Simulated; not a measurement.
# Hf/AlN/ZrN: conductance against the thickness of the layer, part 3 of 7

Aim: the conductance of Hf/AlN/ZrN junctions as the barrier thickens. The lower electrode is Hf hcp(0001), the upper one ZrN rock salt(111); the barrier is AlN zinc blende(111) (whole bilayers). In the first transport cell, after relaxation, the nearest pair of electrode and barrier is Hf–N at 2.48 Å, at a slant, at the lower face and Zr–Al at 3.27 Å, at a slant, at the upper one. All share a net of side 3.111 Å, which strains the lower electrode by -2.8 %, the upper one by -4.4 % and the barrier by +0.0 %, against typed lattice constants near PBE's. The first steps treat the bulk electrodes alone.

PBE DFT, plane waves, PAW files (the session's first sound run).

So far. Step 4 (Relaxation): The largest force component on a free atom ends at 0.0030 eV/Å. At one or more of this run's solves the program warned of density in the dipole ramp over its bound, where dipole, forces and levels can be off.

**5. The open system: T(E)**

This step: PBE DFT, plane waves, PAW files; ballistic transmission by layer matching between semi-infinite leads.

System of this step: Hf/AlN/ZrN. The cell holds 32 atoms: 11 Hf, 10 N, 3 Al and 8 Zr. Its edges and angles: a = 3.111 Å, b = 3.111 Å, c = 69.267 Å, α = 90.0°, β = 90.0°, γ = 120.0°. Regions: left electrode, 11 atoms (11 Hf); barrier, 6 atoms (3 N and 3 Al); right electrode, 15 atoms (8 Zr and 7 N). Vacuum lies along c.

The relaxed core is set between ideal electrode layers (this cell holds 6 atomic planes between the electrodes; where that differs from the relaxed slab, whole periods were copied in or cut out without a new relaxation), which the solver continues as semi-infinite leads. A wide energy window on a coarse mesh (12×12) shows where the Fermi level lies against the barrier's bands; the projected density of states shows how far the metals' states reach in.

input.yaml

```yaml
crystal:
  lattice:
    - [3.111, 0.0, 0.0]
    - [-1.5555, 2.6942050312, 0.0]
    - [0.0, 0.0, 69.2667773329]
  atoms:
    - { symbol: Hf, position: [0.0, 0.0, 0.1010585488] }
    - { symbol: Hf, position: [0.33333333, 0.66666667, 0.1384591183] }
    - { symbol: Hf, position: [0.0, 0.0, 0.1758596878] }
    - { symbol: Hf, position: [0.33333333, 0.66666667, 0.2132602573] }
    - { symbol: Hf, position: [0.0, 0.0, 0.2506608268] }
    - { symbol: Hf, position: [0.33333333, 0.66666667, 0.2880613963] }
    - { symbol: Hf, position: [0.0, 0.0, 0.3254619658] }
    - { symbol: Hf, position: [0.33333333, 0.66666667, 0.3628625352] }
    - { symbol: Hf, position: [0.0, 0.0, 0.4002631047] }
    - { symbol: Hf, position: [0.33333333, 0.66666667, 0.4376636742] }
    - { symbol: Hf, position: [0.0, 0.0, 0.474612942] }
    - { symbol: "N", position: [0.33333333, 0.66666667, 0.499257349] }
    - { symbol: Al, position: [0.66666667, 0.33333333, 0.5098386126] }
    - { symbol: "N", position: [0.66666667, 0.33333333, 0.5366548456] }
    - { symbol: Al, position: [0.0, 0.0, 0.5466147629] }
    - { symbol: "N", position: [0.0, 0.0, 0.5735159887] }
    - { symbol: Al, position: [0.33333333, 0.66666667, 0.5842722107] }
    - { symbol: Zr, position: [0.66666667, 0.33333333, 0.6236787149] }
    - { symbol: "N", position: [0.0, 0.0, 0.6410858082] }
    - { symbol: Zr, position: [0.33333333, 0.66666667, 0.6609208577] }
    - { symbol: "N", position: [0.66666667, 0.33333333, 0.6807559071] }
    - { symbol: Zr, position: [0.0, 0.0, 0.7005909566] }
    - { symbol: "N", position: [0.33333333, 0.66666667, 0.720426006] }
    - { symbol: Zr, position: [0.66666667, 0.33333333, 0.7402610555] }
    - { symbol: "N", position: [0.0, 0.0, 0.760096105] }
    - { symbol: Zr, position: [0.33333333, 0.66666667, 0.7799311544] }
    - { symbol: "N", position: [0.66666667, 0.33333333, 0.7997662039] }
    - { symbol: Zr, position: [0.0, 0.0, 0.8196012533] }
    - { symbol: "N", position: [0.33333333, 0.66666667, 0.8394363028] }
    - { symbol: Zr, position: [0.66666667, 0.33333333, 0.8592713522] }
    - { symbol: "N", position: [0.0, 0.0, 0.8791064017] }
    - { symbol: Zr, position: [0.33333333, 0.66666667, 0.8989414512] }
kpoints:
  mp_grid: { grid: [12, 12, 1] }
scf:
  occupations: { method: fermi_dirac, width: 0.1 }
  max_iter: 150
hamiltonian:
  xc: pbe
output:
  transmission:
    kmesh: [12, 12]
    e_range: [-3, 3]
    de: 0.1
    leads: [[4, 6], [24, 26]]
  dos: { projected: true, e_range: [-6, 5], de: 0.05 }
  write_potential: true
  write_density: true
  volumetric_format: npy
  elf: true
```

Command:

```
$ dft run input.yaml --threads 4 --pin off --max-ram 12288MiB --backend cpu --events-out ev --progress --plain --runs-dir out
```

Numbers of over 12 decimals in the logs are rounded to 6 here.

The program printed:

```text
[...]
Crystal: 32 atoms, lattice volume = 580.571 Å³
Basis set: ecut = 420 eV, 11259 PW (Γ)
Bands: 265, of which v1, the nominal top of the filled ones, is band 221 counted from 1 (220 counted from 0)
Symmetry: 6 space group operations
[...]
k-points: 19 of 144 (time reversal used)
[...]
SCF iter   1: F=—  HF=-211888.456413 eV  |F-HF|=—  |Δ(HF+E_count)|=         —  Δρ=1.70e-2  dr2=8.38e2  ethr=1.77e-3  ⟨swp⟩=6.6  Hψ=19186  notcnv=0  defer=43
[...]
SCF iter  11: F=-211886.696634 eV  HF=-211886.696634 eV  |F-HF|=4.97e-8  |Δ(HF+E_count)|=   3.53e-8  Δρ=1.24e-6  dr2=6.53e-8  ethr=2.27e-11  ⟨swp⟩=15.5  Hψ=17199  notcnv=0
SCF 1 converged in 11 iterations: F = -211886.696634 eV  dr2 = 6.53e-8
[...]
transmission: 125 of 1235 steps passed
transmission: 247 of 1235 steps passed
[...]
transmission: 1235 of 1235 steps passed
WARN: The output density's exchange-correlation potential varies sharply where the density is thin. Do not read a vacuum level from v_tot or v_xc, or from such a field of the output density. On a cell that repeats whose density bears no net charge and no dipole along the vacuum's axis use v_es (v_loc + v_h of the components); under efield.dipole_correction with no amplitude use v_es + v_field, which holds any externa [...]
SCF converged after 11 iterations
Free energy (F): -211886.696634 eV
[...]
Internal energy: -211886.091839 eV  (E = F + TS)
E sigma→0 (E₀):  -211886.394237 eV
Entropy (-TS):   -0.604795 eV (-18.900 meV/atom)
Fermi energy:    14.512290 eV
[...]
--- Band table (eV; the first three rows and the last of 19) ---
  k-point 0: bands = [... 217 lower, 14.7866, 14.7866, 14.8399, 14.8834, 14.8875, 15.1382, 15.2014, 15.2014, ... 40 higher]
  k-point 1: bands = [... 217 lower, 14.7022, 14.7035, 14.8029, 14.8855, 14.9455, 15.1066, 15.1912, 15.2050, ... 40 higher]
  k-point 2: bands = [... 217 lower, 14.5093, 14.6002, 14.6420, 14.7299, 14.8119, 14.8592, 14.9401, 15.0086, ... 40 higher]
  k-point 18: bands = [... 217 lower, 14.4071, 14.4299, 14.4449, 14.4899, 14.5213, 14.5276, 14.6431, 14.6588, ... 40 higher]
--- Transmission ---
  basis      : 73 plane waves across, 65 finite elements along
  points     : 19, standing for a mesh of 12 x 12
  energies   : 61 from -3.000000 to 3.000000 eV about the Fermi level, 0.100000 eV apart; the leads are filled to 0.000000 eV, and channels, transmission and decay are at 0.000000 eV
  crystal 0  : Hf2, at the sites [4, 6], period 5.1812 Å, over 25.91 Å; its Hamiltonian steps by up to 78.9 meV: too much for a lead, lay more layers or, if its atoms are ordered, name the step of that order
    offset         : up to 0.0000 Å between an atom of the period and one for which it stands
    channels       : 5.416667e-1 a spin
    conductance    : none, the energies end too early or step too widely for 300 K: set another output.transmission.e_range or a lower de, or, where they end at an eighth of basis.ecutwfc, a higher one
    slowest decay  : 0.0569 /Å at (0.3333, 0.1667)
  crystal 1  : N1Zr1, at the sites [24, 26], period 2.7478 Å, over 19.23 Å; its Hamiltonian steps by up to 12.3 meV
[...]
channels       : 1.208333e0 a spin
[...]
slowest decay  : 0.4435 /Å at (0.3333, 0.3333)
  junction   : crystal 0 to crystal 1, 19.36 to 51.45 Å
    transmission   : 2.453377e-4 a spin
[...]
```

Elapsed: 14 min, on 4 threads of AMD EPYC 7571, shared host; peak memory 5.2 GiB; 53 min of CPU time.

This step gave:

| Item | Value |
| --- | --- |
| free energy | -211886.6966 eV |
| Fermi energy | 14.51 eV |
| level to which the leads are filled | 0 eV from the Fermi level |
| transmission at the Fermi level (a spin, zone mean) | 2.45e-4 |
| channels of the lower lead | 0.5417 |
| channels of the upper lead | 1.208 |
| potential step in the lower lead | 78.9 meV |
| potential step in the upper lead | 12.3 meV |

One spin. The transmission, zone mean by energy, zero at the Fermi level:

```csv
energy (eV),"transmission, zone mean"
-3.00,1.1e-4
-2.70,7.2e-5
-2.40,1.2e-4
-2.10,5.2e-4
-1.90,6.5e-5
-1.60,3.2e-4
-1.40,0.0219
-1.30,0.00130
-1.00,0.0183
-0.70,5.6e-4
-0.40,2.3e-4
-0.10,4.4e-4
0.00,2.5e-4
0.10,5.0e-4
0.40,0.00489
0.60,0.0465
0.70,0.0176
1.00,0.00786
1.30,0.00369
1.60,0.0388
1.80,0.0752
1.90,0.0302
2.10,0.0965
2.20,0.169
2.40,0.119
2.70,0.0888
3.00,0.0183
```

One spin. The open channels, zone mean by energy, zero at the Fermi level:

```csv
energy (eV),lower lead,upper lead
-3.00,0.771,0.271
-2.80,0.792,0.160
-2.60,0.708,0.118
-2.40,0.708,0.271
-2.20,0.729,0.312
-2.00,0.576,0.396
-1.80,0.451,0.396
-1.60,0.688,0.521
-1.30,0.882,0.729
-1.10,1.31,0.736
-0.90,1.35,0.861
-0.70,1.23,0.944
-0.50,0.417,0.903
-0.30,0.417,1.15
-0.10,0.542,1.15
0.00,0.542,1.21
0.10,0.75,1.25
0.30,1.33,1.42
0.50,1.26,1.46
0.70,1.40,1.5
0.90,1.15,1.62
1.10,1.06,1.62
1.30,0.819,1.67
1.60,0.701,1.71
1.80,1.08,1.67
2.00,1.01,1.97
2.20,1.12,1.99
2.40,1.12,1.99
2.60,0.993,1.87
2.80,0.951,1.66
3.00,1.20,1.60
```

Transmission over k1 and k2. At 0.0000 eV from the Fermi level.

Values in units of 1e-3, 12 rows by 12 columns:
```
0.0 0.0 0.0 0.0 0.0 0.0 0.0 0.0 0.1 0.6 0.6 0.1
0.0 0.0 0.0 0.0 0.0 0.0 0.0 0.0 0.0 0.6 0.0 0.6
1.5 0.0 0.0 0.0 0.0 0.0 0.0 0.0 0.0 1.5 0.6 0.6
0.0 0.0 0.0 0.0 1.4 0.0 1.4 0.0 0.0 0.0 0.0 0.1
0.0 0.0 0.0 0.0 0.0 1.6 1.6 0.0 0.0 0.0 0.0 0.0
0.0 0.0 0.0 0.0 1.4 1.6 0.8 1.6 1.4 0.0 0.0 0.0
0.0 0.0 0.0 0.0 0.0 0.0 1.6 1.6 0.0 0.0 0.0 0.0
0.0 0.1 0.0 0.0 0.0 0.0 1.4 0.0 1.4 0.0 0.0 0.0
1.5 0.6 0.6 1.5 0.0 0.0 0.0 0.0 0.0 0.0 0.0 0.0
0.0 0.6 0.0 0.6 0.0 0.0 0.0 0.0 0.0 0.0 0.0 0.0
0.0 0.1 0.6 0.6 0.1 0.0 0.0 0.0 0.0 0.0 0.0 0.0
0.0 0.0 0.0 1.5 0.0 0.0 0.0 0.0 0.0 1.5 0.0 0.0
```
Columns: k1 (b1) from -0.5 to 0.417; rows upwards: k2 (b2) from -0.5 to 0.417.

Open channels of the lower lead over k1 and k2. At 0.0000 eV from the Fermi level.

Ten even steps from '0' (0.00) to '9' (2.00):
```
000000009999
000000000999
900000000999
000055500009
000059950000
000059995000
000005995000
090000555000
999900000000
099900000000
099990000000
000900000900
```
Columns: k1 (b1) from -0.5 to 0.417; rows upwards: k2 (b2) from -0.5 to 0.417.

Open channels of the upper lead over k1 and k2. At 0.0000 eV from the Fermi level.

Ten even steps from '_' (0.00) to '@' (3.00):
```
------****--------------
--------**----------__--
****------------****----
--****----------****----
----------****----------
----------**@@**--------
------------****--------
------****----------****
**----****------------**
----__----------**------
----------------****----
------**----------**----
```
Columns: k1 (b1) from -0.5 to 0.417; rows upwards: k2 (b2) from -0.5 to 0.417.

Projected DOS an atom over height of the atomic layer and energy from the Fermi level. Layers: Hf Hf Hf Hf Hf Hf Hf Hf Hf Hf Hf N Al N Al N Al Zr N Zr N Zr N Zr N Zr N Zr N Zr N Zr; projections on atoms miss part of the total, and the computed bands can run out at the top of the range; a column is the mean of 2 neighbouring layers, the last of those left over.

Ten even steps from '_' (0.01 states/eV) to '@' (1.68 states/eV), each cell a mean:
```
==::::::::::____--------------==
++--------::..__::--==========--
**========--..__::------------++
**********==..__::--::--::::--==
==******++::____::::::::::::::--
########**::____....::::::..::::
@@%%@@@@@@--____==..::::::..::::
@@########--____::........::..**
**--------::____::..::........++
########%%--____::............==
%%%%##%%**::____++........____..
++==++====::__..--..________..--
--======**==____..______________
==++++====::__::________________
==========____--________________
--========__::--______....______
::--------__--::____..::........
....::::..::++==....==----------
..........==--::..==####**##****
__........**++----%%%%%%%%@@@@##
__________==....::@@==++++++****
__________::..::::++==--==--==--
```
Columns: height of the atomic layer (Å) from 8.3 to 61.6 (not evenly spaced); rows upwards: energy from the Fermi level (eV) from -6 to 3.4.

Valence density in the ca plane at fractional y = 0.000, with atoms of Hf and Al and N and Zr within 0.2 Å of it. It is the smooth field of the valence electrons, not physical close to the nuclei.

Ten even steps from '0' (0.1 e/Å³) to '9' (3.9 e/Å³), each cell a mean:
```
20000000000000158730000000015862000000179972
00000000000000013210000000012321000000025520
00000000000000000000000000100000010000000000
01110000011000000000000001210000121111000000
00110000011000000000000001110000111011000000
00000000000000001100000000001110000000012210
10000000000000135420000000013542000000158851
20000000000000269830000000026973000000289982
```
Columns run along c (16.0 Å, from fractional 0.49 to 0.72 of the cell), rows up along a (3.1 Å). Atoms in or near the plane, at fractional coordinates: Al at (0.55, 0.00), N at (0.57, 0.00), N at (0.64, 0.00), Zr at (0.70, 0.00).

ELF in the ca plane at fractional y = 0.000, with atoms of Hf and Al and N and Zr within 0.2 Å of it. It is the smooth field of the valence electrons, not physical close to the nuclei.

Values, 5 rows by 16 columns, each cell a mean:
```
0.46 0.46 0.74 0.33 0.47 0.54 0.41 0.77 0.22 0.18 0.12 0.21 0.14 0.75 0.69 0.25
0.22 0.24 0.27 0.26 0.20 0.22 0.26 0.27 0.35 0.57 0.24 0.62 0.36 0.41 0.60 0.37
0.21 0.34 0.25 0.32 0.28 0.21 0.38 0.20 0.50 0.71 0.29 0.67 0.41 0.14 0.26 0.43
0.26 0.26 0.41 0.25 0.21 0.28 0.26 0.43 0.26 0.44 0.20 0.53 0.29 0.58 0.73 0.33
0.53 0.53 0.79 0.37 0.60 0.63 0.48 0.81 0.25 0.13 0.09 0.11 0.13 0.74 0.58 0.24
```
Columns run along c (16.0 Å, from fractional 0.37 to 0.60 of the cell), rows up along a (3.1 Å). Atoms in or near the plane, at fractional coordinates: Hf at (0.40, 0.00), Hf at (0.47, 0.00), Al at (0.55, 0.00), N at (0.57, 0.00).

Electrostatic potential energy in the ca plane at fractional y = 0.000, with atoms of Hf and Al and N and Zr within 0.2 Å of it. With pseudopotentials it is smooth inside the atoms' cores, unlike the true potential.

Values in eV, 5 rows by 16 columns, each cell a mean:
```
 14  -8 -22   9  14  15  -5 -23   5  13  14   4   1  -1  -7  16
 11   9   2  13   5  10  10   1  11   9  12  12   8  15  10  12
  9  14  12  14   0   6  14  11  13   5  11  14  14  16   7  10
 12   4  -7  12   9  11   6  -8  10  10  13   9   3  12   9  14
 15 -11 -23   7  15  15  -8 -24   3  14  14   3   3  -7 -13  16
```
Columns run along c (16.0 Å, from fractional 0.37 to 0.60 of the cell; values clipped at the 3rd and 97th percentile), rows up along a (3.1 Å). Atoms in or near the plane, at fractional coordinates: Hf at (0.40, 0.00), Hf at (0.47, 0.00), Al at (0.55, 0.00), N at (0.57, 0.00).

At the Fermi level the transmission is 2.5e-4, as a zone mean for one spin on this coarse mesh. At the Fermi level the layers of this cell's barrier hold from 0.0048 to 0.066 states an eV and atom. In the worse lead the potential repeats within 79 meV, which the program flags as too much for a lead, so G carries that doubt.

(Continued in part 4 of 7.)

[Logs are printed without paths, hosts, clocks, repeated set-up lines and the standing remarks that a program may print on its own settings, such as how far it seeks lower states.]

[Hosts, paths, dates, database ids (printed as entryN), source tags and the programs' standing remarks are cut or masked in the printed files.]
